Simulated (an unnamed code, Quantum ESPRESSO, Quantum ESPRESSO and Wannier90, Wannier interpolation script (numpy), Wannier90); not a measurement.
# free-standing triangular Re monolayer, spacing 2.74 A: intrinsic Hall effects

Aim: the intrinsic anomalous Hall and Nernst conductivities of free-standing triangular Re monolayer, spacing 2.74 A, and how far they are converged.

Program: Quantum ESPRESSO and Wannier90. Level of theory: PBE, plane waves, spinors with spin–orbit coupling; Wannier interpolation. Results are calculated unless marked as measured.

**1. The starting structure**

The cell holds 1 atom: 1 Re. Cell: a = 2.740 Å, b = 2.740 Å, c = 14.000 Å, α = 90.0°, β = 90.0°, γ = 120.0°. model lattice. Vacuum lies along c.

 

**2. SCF on spinors**

Without spin–orbit coupling the anomalous Hall conductivity of a collinear magnet vanishes, so the run uses two-component states. It also sets the energy scale for the windows of the Wannier step. With the coupling on, the direction of the moments lowers the symmetry and decides which components may be finite.

Starting order: parallel moments, majority spin along (0.00, 0.00, 1.00).

scf.in reads:

```
&control
  calculation = 'scf', prefix = 'w', outdir = './tmp', pseudo_dir = './pseudo'
/
&system
  ibrav = 0, nat = 1, ntyp = 1
  ecutwfc = 61
  occupations = 'smearing', smearing = 'fd', degauss = 0.003675
  nbnd = 29
  noncolin = .true., lspinorb = .true.
  starting_magnetization(1) = 0.100, angle1(1) = 0.0000, angle2(1) = 0.0000
/
&electrons
  conv_thr = 1e-09, mixing_beta = 0.4, mixing_mode = 'plain', electron_maxstep = 100
/
CELL_PARAMETERS angstrom
 2.74000000 0.00000000 0.00000000
 -1.37000000 2.37291000 0.00000000
 0.00000000 0.00000000 14.00000000
ATOMIC_SPECIES
 Re 1.0 Re.upf
ATOMIC_POSITIONS crystal
 Re 0.00000000 0.00000000 0.50000000
K_POINTS automatic
 9 9 1 0 0 0
```

The run is started by

```
$ OMP_NUM_THREADS=1 mpirun -n 2 pw.x -nk 2 -in scf.in > scf.out
```

What it wrote:

```text
[excerpt: banner, timings and solver notes left out]
Program PWSCF v.7.5 starts
     bravais-lattice index     =            0
     lattice parameter (alat)  =       5.1778  a.u.
     unit-cell volume          =     614.2660 (a.u.)^3
     number of atoms/cell      =            1
     number of atomic types    =            1
     number of electrons       =        15.00
     number of Kohn-Sham states=           29
     kinetic-energy cutoff     =      61.0000  Ry
     charge density cutoff     =     244.0000  Ry
     scf convergence threshold =      1.0E-09
     mixing beta               =       0.4000
     number of iterations used =            8  plain     mixing
     Exchange-correlation= PBE
                           (   1   4   3   4   0   0   0)
     Noncollinear calculation with spin-orbit
     celldm(1)=   5.177850  celldm(2)=   0.000000  celldm(3)=   0.000000
     celldm(4)=   0.000000  celldm(5)=   0.000000  celldm(6)=   0.000000
     crystal axes: (cart. coord. in units of alat)
               a(1) = (   1.000000   0.000000   0.000000 )
               a(2) = (  -0.500000   0.866026   0.000000 )
               a(3) = (   0.000000   0.000000   5.109489 )
     reciprocal axes: (cart. coord. in units 2 pi/alat)
               b(1) = (  1.000000  0.577350 -0.000000 )
               b(2) = (  0.000000  1.154700  0.000000 )
               b(3) = (  0.000000 -0.000000  0.195714 )
     PseudoPot. # 1 for Re read from file:
     ./pseudo/Re.upf
     Pseudo is Norm-conserving + core correction, Zval = 15.0
     Generated using ONCVPSP code by D. R. Hamann
     atomic species   valence    mass     pseudopotential
     Re               15.00     1.00000     Re( 1.00)
     24 Sym. Ops., with inversion, found
   Cartesian axes
     site n.     atom                  positions (alat units)
         1        Re     tau(   1) = (   0.0000000   0.0000000   2.5547445  )
     number of k points=    12  Fermi-Dirac smearing, width (Ry)=  0.0037
                       cart. coord. in units 2pi/alat
        k(    1) = (   0.0000000   0.0000000   0.0000000), wk =   0.0123457
        k(    2) = (   0.0000000   0.1283000   0.0000000), wk =   0.0740741
        k(    3) = (   0.0000000   0.2566001   0.0000000), wk =   0.0740741
        k(    4) = (   0.0000000   0.3849001   0.0000000), wk =   0.0740741
        k(    5) = (   0.0000000   0.5132002   0.0000000), wk =   0.0740741
        k(    6) = (   0.1111111   0.1924501   0.0000000), wk =   0.0740741
        k(    7) = (   0.1111111   0.3207501   0.0000000), wk =   0.1481481
        k(    8) = (   0.1111111   0.4490501   0.0000000), wk =   0.1481481
[... cut ...]
          k = 0.1111 0.5774 0.0000 (  4924 PWs)   bands (ev):
   -80.4507 -80.3217 -50.3745 -50.3495 -39.6762 -39.6743 -39.2353 -39.2158
    -4.9793  -4.8949  -3.3865  -3.2396  -0.6307  -0.2672   0.2044   0.2957
     0.7169   0.7793   5.0905   5.1944   7.1005   7.4232   7.8527   8.0328
    10.3964  10.4826  10.6628  10.7315  11.3579
          k = 0.2222 0.3849 0.0000 (  4926 PWs)   bands (ev):
   -80.4612 -80.3322 -50.3477 -50.3216 -39.5677 -39.5452 -39.2479 -39.2452
    -3.3518  -3.2737  -2.9544  -2.9347  -2.7862  -2.7125  -0.9789  -0.5635
    -0.0306  -0.0246   4.0897   4.2025   5.9706   6.2311   8.2228   8.2890
     9.6101   9.6942   9.8027   9.8560  10.8787
          k = 0.2222 0.5132 0.0000 (  4917 PWs)   bands (ev):
   -80.4476 -80.3186 -50.3808 -50.3560 -39.6211 -39.6020 -39.3508 -39.3099
    -3.6387  -3.5591  -2.9366  -2.7955  -1.3700  -1.3399  -0.9354  -0.9077
    -0.2925   0.2308   6.2178   6.3377   7.6999   7.8616   8.2245   8.2252
    10.4938  10.5577  11.1432  11.1498  11.4378
          k = 0.3333 0.5774 0.0000 (  4944 PWs)   bands (ev):
   -80.4429 -80.3139 -50.3918 -50.3674 -39.6077 -39.5122 -39.4928 -39.3749
    -2.3803  -2.3769  -2.3756  -2.2690  -2.2514  -2.1904  -1.7866  -1.7023
    -0.2426   0.3575   6.6699   6.8378   8.5038   8.5631   8.8672   9.0113
     9.3707   9.6288  11.9196  12.0057  12.0160
     the Fermi energy is    -0.7425 ev
!    total energy              =    -173.70944151 Ry
     estimated scf accuracy    <          6.7E-11 Ry
     smearing contrib. (-TS)   =      -0.00165641 Ry
     internal energy E=F+TS    =    -173.70778510 Ry
     The total energy is F=E-TS. E is the sum of the following terms:
     one-electron contribution =    -442.16560083 Ry
     hartree contribution      =     217.44953969 Ry
     xc contribution           =     -34.37812747 Ry
     ewald contribution        =      85.38640351 Ry
     total magnetization       =     0.00    -0.00     0.37 Bohr mag/cell
     absolute magnetization    =     0.38 Bohr mag/cell
     convergence has been achieved in  15 iterations
     XML data file, charge density, pseudopotentials, collected wavefunctions
     Called by init_run:
     Called by electrons:
     Called by c_bands:
     Called by *egterg:
     Called by h_psi:
                                        0.00s GPU  (     393 calls)
     General routines
     Parallel routines
=------------------------------------------------------------------------------=
   JOB DONE.
=------------------------------------------------------------------------------=
=------------------------------------------------------------------------------=
   JOB DONE.
=------------------------------------------------------------------------------=
```

It took 35 s on 2 MPI ranks of Arm Neoverse V2, shared host; 70 s of CPU time.

This step gave:

```
Fermi energy           : -0.7425 eV
magnetization          : 0, 0, 0.37 μB
absolute magnetization : 0.38 μB
```

Spin moment in the sphere by atom:

| atom | x (μB) | y (μB) | z (μB) | size |
| --- | --- | --- | --- | --- |
| Re1 | 0.000 | 0.000 | 0.248 | 0.248 |

The largest moment ends at 0.25 μB, far under the largest typed one.

**3. States along a path**

A path that lies mostly off the mesh serves as the test of the interpolation.

bands.in reads:

```
&control
  calculation = 'bands', prefix = 'w', outdir = './tmp', pseudo_dir = './pseudo', verbosity = 'low'
/
&system
  ibrav = 0, nat = 1, ntyp = 1
  ecutwfc = 61
  occupations = 'smearing', smearing = 'fd', degauss = 0.003675
  nbnd = 29
  noncolin = .true., lspinorb = .true.
  starting_magnetization(1) = 0.100, angle1(1) = 0.0000, angle2(1) = 0.0000
/
&electrons
  conv_thr = 1e-09, mixing_beta = 0.4, mixing_mode = 'plain', electron_maxstep = 100, diago_full_acc = .true.
/
CELL_PARAMETERS angstrom
 2.74000000 0.00000000 0.00000000
 -1.37000000 2.37291000 0.00000000
 0.00000000 0.00000000 14.00000000
ATOMIC_SPECIES
 Re 1.0 Re.upf
ATOMIC_POSITIONS crystal
 Re 0.00000000 0.00000000 0.50000000
K_POINTS crystal_b
4
 0.00000000 0.00000000 0.00000000 10
 0.49999997 0.00000004 0.00000000 10
 0.33333331 0.33333340 0.00000000 10
 0.00000000 0.00000000 0.00000000 10
```

The run is started by

```
$ OMP_NUM_THREADS=1 mpirun -n 2 pw.x -nk 2 -in bands.in > bands.out
```

What it wrote:

```text
[excerpt: banner, timings and solver notes left out]
[banner, memory and clock lines left out]
     bravais-lattice index     =            0
     lattice parameter (alat)  =       5.1778  a.u.
     unit-cell volume          =     614.2660 (a.u.)^3
     number of atoms/cell      =            1
     number of atomic types    =            1
     number of electrons       =        15.00
     number of Kohn-Sham states=           29
     kinetic-energy cutoff     =      61.0000  Ry
     charge density cutoff     =     244.0000  Ry
     Exchange-correlation= PBE
[...]
-0.2698  -0.0574   1.4207   1.6157   1.9247   2.1201   4.5317   4.5921
     5.4309   5.4868   6.2374   6.3103   8.8098
          k = 0.0000 0.0000 0.0000 (  4937 PWs)   bands (ev):
   -80.5329 -80.4041 -50.1721 -50.1384 -39.3548 -39.2286 -38.8017 -38.6847
    -7.5161  -7.4335  -2.7472  -2.2194  -1.9443  -1.8485  -1.1505  -1.0504
    -0.0234   0.2022   1.3414   1.5332   1.8351   2.0234   4.4470   4.5071
     5.3047   5.3585   6.1559   6.2290   8.6838
     XML data file, pseudopotentials, collected wavefunctions
                                        0.00s GPU  (     991 calls)
                                        0.00s GPU  (     991 calls)
```

Run time: 51 s. Hardware: 2 MPI ranks.

**4. States on the Wannier mesh**

This interface needs every point of a uniform mesh, without symmetry, and many empty states for the outer window.

nscf.in reads:

```
&control
  calculation = 'nscf', prefix = 'w', outdir = './tmp', pseudo_dir = './pseudo', verbosity = 'low'
/
&system
  ibrav = 0, nat = 1, ntyp = 1
  ecutwfc = 61
  occupations = 'smearing', smearing = 'fd', degauss = 0.003675
  nbnd = 89
  noncolin = .true., lspinorb = .true.
  starting_magnetization(1) = 0.100, angle1(1) = 0.0000, angle2(1) = 0.0000
  nosym = .true., noinv = .true.
/
&electrons
  conv_thr = 1e-09, mixing_beta = 0.4, mixing_mode = 'plain', electron_maxstep = 100, diago_full_acc = .true.
/
CELL_PARAMETERS angstrom
 2.74000000 0.00000000 0.00000000
 -1.37000000 2.37291000 0.00000000
 0.00000000 0.00000000 14.00000000
ATOMIC_SPECIES
 Re 1.0 Re.upf
ATOMIC_POSITIONS crystal
 Re 0.00000000 0.00000000 0.50000000
K_POINTS crystal
36
 0.0000000000 0.0000000000 0.0000000000 0.02777778
 0.0000000000 0.1666666667 0.0000000000 0.02777778
 0.0000000000 0.3333333333 0.0000000000 0.02777778
 ... (the rest of the uniform mesh)
```

The run is started by

```
$ OMP_NUM_THREADS=1 mpirun -n 2 pw.x -nk 2 -in nscf.in > nscf.out
```

What it wrote:

```text
[excerpt: banner, timings and solver notes left out]
[banner, memory and clock lines left out]
     bravais-lattice index     =            0
     lattice parameter (alat)  =       5.1778  a.u.
     unit-cell volume          =     614.2660 (a.u.)^3
     number of atoms/cell      =            1
     number of atomic types    =            1
     number of electrons       =        15.00
     number of Kohn-Sham states=           89
     kinetic-energy cutoff     =      61.0000  Ry
     charge density cutoff     =     244.0000  Ry
[...]
22.1509  22.2480  22.8461  22.9467  23.0170  23.1006  23.6529  23.7036
    25.1724  25.2609  25.4173  25.5041  25.7043  25.7671  26.3657  26.5301
    27.9469  28.0546  28.5067  28.6379  29.4496  29.5176  29.8990  30.0343
    30.1042  30.1666  31.2098  31.3493  31.4265  31.5659  31.6893  31.7244
    32.2619
     the Fermi energy is    -0.7366 ev
     (compare with:    -0.7425 eV, computed in scf)
     XML data file, pseudopotentials, collected wavefunctions
                                        0.00s GPU  (    1243 calls)
                                        0.00s GPU  (    1243 calls)
```

Run time: 4.2 min. Hardware: 2 MPI ranks.

**5. Overlaps, projections and spin matrices**

Overlaps between neighbouring points give spreads and the position operator; the spin matrices serve the spin current.

pw2wan.in reads:

```
&inputpp
  outdir = './tmp', prefix = 'w', seedname = 'w'
  write_mmn = .true., write_amn = .true., write_spn = .true., spn_formatted = .true.
/
```

The run is started by

```
$ OMP_NUM_THREADS=1 mpirun -n 2 pw2wannier90.x -in pw2wan.in > pw2wannier90.out
```

What it wrote:

```text
[excerpt: banner, timings and solver notes left out]
[banner, memory and clock lines left out]
     Reading nscf_save data
     ./tmp/w.save/
     IMPORTANT: XC functional enforced from input :
     Exchange-correlation= PBE
                           (   1   4   3   4   0   0   0)
     Any further DFT definition will be discarded
     Please, verify this is what you really want
     Reading collected, re-writing distributed wavefunctions
      Spin CASE ( non-collinear )
  Wannier mode is: standalone
  -----------------
  *** Reading nnkp
  -----------------
[...]
0.000000    0.000000    2.554745  1  1  1    1.000000
[... cut ...]
  *** Compute  A projections
  Number of local k points =       36
  AMN calculated
  ---------------
  *** Compute  M
  ---------------
  Number of local k points =       36
  MMN calculated
  ------------------
  *** Compute  Spin
  ------------------
  Number of local k points =       36
  SPIN calculated
  *** Orbital terms are not computed
  *** SHC terms are not computed
  ----------------
  *** Write bands
  ----------------
  *** Plot info is not printed
  *** Parity info is not printed
  ------------
  *** Stop pp
  ------------
     Internal routines:
     Internal routines:
```

Run time: 34 s. Hardware: 2 MPI ranks.

**6. Wannier90**

The subspace is chosen for smoothness across the zone with the frozen states kept; with no localisation steps the functions are the projections of the trial orbitals on that subspace.

w.win reads:

```
num_wann = 18
num_bands = 81
exclude_bands = 1-8
dis_win_max = 30.6
dis_froz_max = 2.26
dis_num_iter = 100
dis_conv_tol = 1e-7
dis_mix_ratio = 0.8
num_iter = 0
conv_tol = 1e-6
conv_window = 4
num_print_cycles = 50
guiding_centres = true
spinors = true
spn_formatted = true
write_u_matrices = true
begin projections
f=0.000000,0.000000,0.500000:s;p;d
end projections
begin unit_cell_cart
ang
 2.74000000 0.00000000 0.00000000
 -1.37000000 2.37291000 0.00000000
 0.00000000 0.00000000 14.00000000
end unit_cell_cart
begin atoms_frac
Re 0.00000000 0.00000000 0.50000000
end atoms_frac
mp_grid = 6 6 1
begin kpoints
 0.0000000000 0.0000000000 0.0000000000
 0.0000000000 0.1666666667 0.0000000000
 0.0000000000 0.3333333333 0.0000000000
 ... (the rest of the uniform mesh)
end kpoints
```

The run is started by

```
$ OMP_NUM_THREADS=1 mpirun -n 2 wannier90.x w > wannier90.out
```

What it wrote:

```text
[excerpt: banners, tables of k-points and intermediate centres left out]
                                    SYSTEM
                                    ------
                              Lattice Vectors (Ang)
                    a_1     2.740000   0.000000   0.000000
                    a_2    -1.370000   2.372910   0.000000
                    a_3     0.000000   0.000000  14.000000
                   Unit Cell Volume:      91.02483  (Ang^3)
                        Reciprocal-Space Vectors (Ang^-1)
                    b_1     2.293133   1.323941  -0.000000
                    b_2     0.000000   2.647882   0.000000
                    b_3     0.000000  -0.000000   0.448799
 *----------------------------------------------------------------------------*
 |   Site       Fractional Coordinate          Cartesian Coordinate (Ang)     |
 +----------------------------------------------------------------------------+
 | re   1   0.00000   0.00000   0.50000   |    0.00000   0.00000   7.00000    |
 *----------------------------------------------------------------------------*
                                ------------
                                K-POINT GRID
                                ------------
[... cut ...]
 Final State
  WF centre and spread    1  (  0.000000, -0.000000,  7.000000 )     2.18323830
  WF centre and spread    2  (  0.000000,  0.000000,  7.000000 )     2.20040827
  WF centre and spread    3  ( -0.000000,  0.000000,  7.000000 )     2.46163051
  WF centre and spread    4  ( -0.000000,  0.000000,  7.000000 )     2.48549102
  WF centre and spread    5  ( -0.000000,  0.000000,  7.000000 )     2.67741959
  WF centre and spread    6  (  0.000000, -0.000000,  7.000000 )     2.69852817
  WF centre and spread    7  (  0.000000, -0.000000,  7.000000 )     2.67742683
  WF centre and spread    8  (  0.000000,  0.000000,  7.000000 )     2.69853949
  WF centre and spread    9  (  0.000000, -0.000000,  7.000000 )     1.15365345
  WF centre and spread   10  (  0.000000,  0.000000,  7.000000 )     1.17837932
  WF centre and spread   11  ( -0.000000,  0.000000,  7.000000 )     1.16967517
  WF centre and spread   12  ( -0.000000, -0.000000,  7.000000 )     1.16771169
  WF centre and spread   13  ( -0.000000, -0.000000,  7.000000 )     1.16967529
  WF centre and spread   14  ( -0.000000, -0.000000,  7.000000 )     1.16771182
  WF centre and spread   15  (  0.000000,  0.000000,  7.000000 )     0.95965178
  WF centre and spread   16  (  0.000000, -0.000000,  7.000000 )     0.95725975
  WF centre and spread   17  ( -0.000000, -0.000000,  7.000000 )     0.95965200
  WF centre and spread   18  ( -0.000000,  0.000000,  7.000000 )     0.95725997
  Sum of centres and spreads ( -0.000000,  0.000000,126.000000 )    30.92331244
         Spreads (Ang^2)       Omega I      =    18.587245303
        ================       Omega D      =     0.001144816
                               Omega OD     =    12.334922319
    Final Spread (Ang^2)       Omega Total  =    30.923312437
 Writing checkpoint file w.chk... done
 *---------------------------------------------------------------------------*
 |                               PLOTTING                                    |
 *---------------------------------------------------------------------------*
 *===========================================================================*
 *===========================================================================*
 All done: wannier90 exiting
```

Wannier90's subspace iteration was stopped at its cap, which is common practice; the check of the interpolation is the first test of the model.

Numbers from this step:

```yaml
gauge_invariant_spread: 18.59 Å²
diagonal_spread: 0.001145 Å²
off_diagonal_spread: 12.33 Å²
total_spread: 30.92 Å²
```

[end of part 1 of 3]

[Logs and program files are shortened in this print: banners, set-up blocks, solver, clock and traceback lines can be left out without a mark of their own.]

[Logs are printed without paths, hosts, clocks, repeated set-up lines and the standing remarks that a program may print on its own settings, such as how far it seeks lower states.]

[Hosts, paths, dates, database ids (printed as entryN), source tags and the programs' standing remarks are cut or masked in the printed files.]

[Where a cell is said to come from a database of computed structures, the database is the Materials Project.]

[Lattice constants of own cells that a recipe calls measured were typed without a cited source.]
